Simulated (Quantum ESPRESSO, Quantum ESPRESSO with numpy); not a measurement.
# KCuCl2 (invented, CuAu-ordered zincblende type): deformation potentials from strained cells, part 3 of 3

Aim: how do the band edges of KCuCl2 (invented, CuAu-ordered zincblende type) move and split under small strains? The cell was relaxed beforehand at this level; its volume lies 11.9 % under that of the starting entry.

Quantum ESPRESSO 7.5; DFT PBEsol, scalar-relativistic, plane waves, GBRV ultrasoft pseudopotentials.

So far. Step 2 (Ground state): At this level the gap is 1.33 eV on the k-mesh of the self-consistent run, which can miss the band edges. Step 3 (Effective masses): The refined gap is 1.308 eV, 25 meV under the value on the ground-state mesh, which misses an extremum.

## Step 15: Strained cell: along z, -1 %

Input file bands.in:

```
&control
  verbosity = 'high'
   calculation = 'bands'
   prefix = 'x'
   outdir = './tmp'
   pseudo_dir = './pseudo'
/
&system
  nbnd = 28
   ibrav = 0
   nat = 4
   ntyp = 3
   ecutwfc = 45.0
   ecutrho = 270.0
   occupations = 'fixed'
/
&electrons
  diago_full_acc = .true.
  diago_thr_init = 1.0d-9
   conv_thr = 1.0d-10
   mixing_beta = 0.7
   electron_maxstep = 100
/
ATOMIC_SPECIES
 K      39.0983  K.upf
 Cu     63.5460  Cu.upf
 Cl     35.4500  Cl.upf
CELL_PARAMETERS angstrom
     4.175127744    0.000000000    0.000000000
     0.000000000    4.175127744    0.000000000
     0.000000000    0.000000000    6.147382176
ATOMIC_POSITIONS crystal
 K      0.000000000   0.000000000   0.000000000
 Cu     0.500000000   0.500000000   0.500000000
 Cl     0.000000000   0.500000000   0.331865842
 Cl     0.500000000   0.000000000   0.668134158
K_POINTS crystal
 3
   0.000000000  0.000000000  0.000000000 1
  -0.101839801 -0.101819429  0.000000000 1
  -0.101839801  0.101819429  0.000000000 1
```

Command:

```bash
$ OMP_NUM_THREADS=1 mpirun -n 4 pw.x -nk 4 -in bands.in > bands.out
```

Log:

```text
[banner, memory and clock lines left out]
Program PWSCF v.7.5

     Atomic positions and unit cell read from directory:
     ./tmp/x.save/

     Message from routine setup:
     using ibrav=0 with symmetry is DISCOURAGED, use correct ibrav instead

     Message from routine divide_et_impera:
     suboptimal parallelization: some nodes have no k-points

     G-vector sticks info

     bravais-lattice index     =            0
     lattice parameter (alat)  =       7.8898  a.u.
     unit-cell volume          =     723.1466 (a.u.)^3
     number of atoms/cell      =            4
[...]
-9.1133  -8.8366  -0.1937  -0.0910  -0.0910   0.5675   1.1996   1.1996
     3.3076   3.5118   4.2563   4.2563   4.3553   5.7503   7.6633   9.4190
     9.7645  11.6902  12.0863  12.0863

          k =-0.1018-0.1018 0.0000 (  3686 PWs)   bands (ev):

[...]
9.7636  11.4847  11.7201  12.1172

          k =-0.1018 0.1018 0.0000 (  3686 PWs)   bands (ev):

[...]
-9.1133  -8.8507  -0.4117  -0.1025   0.0340   0.5705   1.0483   1.2585
     3.3563   3.4888   4.0399   4.1357   4.4220   6.1628   7.9615   9.6807
     9.7636  11.4847  11.7201  12.1172

     XML data file, pseudopotentials, collected wavefunctions
```

The job ended after 3.5 s (4 MPI ranks of Arm Neoverse V2, shared host; peak memory 0.15 GiB; 14 s of CPU time).

From the highest filled level of the list; bands 1 to 21 are filled. Levels at the listed points:

```
     k1       k2  k3  band 19 (eV)  band 20 (eV)  band 21 (eV)  band 22 (eV)  band 23 (eV)  band 24 (eV)
      0        0   0       -0.1656       -0.1656       -0.0667         1.328         3.241         4.997
-0.1018  -0.1018   0       -0.3821       -0.2863             0         1.741         3.539         5.259
-0.1018   0.1018   0       -0.3821       -0.2863             0         1.741         3.539         5.259
```

## Step 16: Deformation potentials

Levels of different cells share no zero. Differences between bands need none; single edges are taken against the potential at the nuclei and a deep semicore band.

This step: DFT PBEsol, scalar-relativistic, plane waves, GBRV ultrasoft pseudopotentials (Quantum ESPRESSO with numpy post-processing).

This step gave:

```yaml
modulus_for_uniform_scaling_voigt: 29.5 GPa
conduction_volume_potential: -3.51 eV, from the deepest semicore band
valence_volume_potential: -1.696 eV, from the deepest semicore band
longitudinal_constants: 41.9, 41.9, 37.6 GPa, along x, y and z of the run's Cartesian frame, ions relaxed
effective_acoustic_potentials: 3.75, 1.88 eV, electrons and holes, as the scattering model takes them: the volume part, with a shear part where a uniaxial potential or b and d were obtained; below cubic symmetry the r.m.s. over the strain directions that were run, each counted once
bulk_modulus: 28.9 GPa
volume_deformation_potential_of_the_gap: -1.814 eV, dE_gap/dlnV
pressure_coefficient_of_the_gap: 59.9 meV/GPa
```

Central differences at +-0.01; hydro per unit volume strain; mean over a degenerate set; potential at the nuclei: smooth potential under a Gaussian of 0.2 Å, mean over atoms; neither reference gives absolute potentials. Deformation, by row:

```
strain        band     point  kx (Å⁻¹)  ky (Å⁻¹)  kz (Å⁻¹)  dE/d(strain), from the electrostatic potential at the nuclei (eV)  the same from the deepest semicore band (eV)  lowest branch less the mean (eV)  highest branch less the mean (eV)
 hydro  conduction         Γ         0         0         0                                                             -1.921                                         -3.51                                 -                                  -
 hydro     valence  Γ-M 0.20    -0.153    -0.153         0                                                             -0.107                                        -1.696                                 -                                  -
    xx  conduction         Γ         0         0         0                                                             -2.105                                        -3.046                                 -                                  -
    xx     valence  Γ-M 0.20    -0.153    -0.153         0                                                             -0.365                                        -1.306                                 -                                  -
    zz  conduction         Γ         0         0         0                                                             -1.476                                        -4.342                                 -                                  -
    zz     valence  Γ-M 0.20    -0.153    -0.153         0                                                              0.552                                        -2.314                                 -                                  -
```

One per cent more volume, by uniform scaling, moves the gap of 1.31 eV by -18 meV.

## Step 17: Results

```yaml
modulus_for_uniform_scaling_voigt: 29.5 GPa
conduction_volume_potential: -3.51 eV, from the deepest semicore band
valence_volume_potential: -1.696 eV, from the deepest semicore band
longitudinal_constants: 41.9, 41.9, 37.6 GPa, along x, y and z of the run's Cartesian frame, ions relaxed
effective_acoustic_potentials: 3.75, 1.88 eV, electrons and holes, as the scattering model takes them: the volume part, with a shear part where a uniaxial potential or b and d were obtained; below cubic symmetry the r.m.s. over the strain directions that were run, each counted once
bulk_modulus: 28.9 GPa
volume_deformation_potential_of_the_gap: -1.814 eV, dE_gap/dlnV
pressure_coefficient_of_the_gap: 59.9 meV/GPa
```

In words: The gap changes by -1.81 eV per unit of uniform volume strain, and by 60 meV per GPa of hydrostatic pressure. Uniform shrinking of the cell opens the gap. Differences between bands need no reference. Shifts of a single edge depend on the reference, and neither one used here is absolute. The structure was built on a prototype and is not known to exist; its stability against other structures was not tested. A valley off the symmetry points is so flat that its masses mean little at room temperature. Below cubic symmetry pressure strains the axes unequally, so the pressure coefficient is built from the potentials along the axes and differs from −a/B.

[Launcher and loader lines and one remark on files are left out of these logs.]

[Logs are printed without paths, hosts, clocks, repeated set-up lines and the standing remarks that a program may print on its own settings, such as how far it seeks lower states.]

[Hosts, paths, dates, database ids (printed as entryN), source tags and the programs' standing remarks are cut or masked in the printed files.]
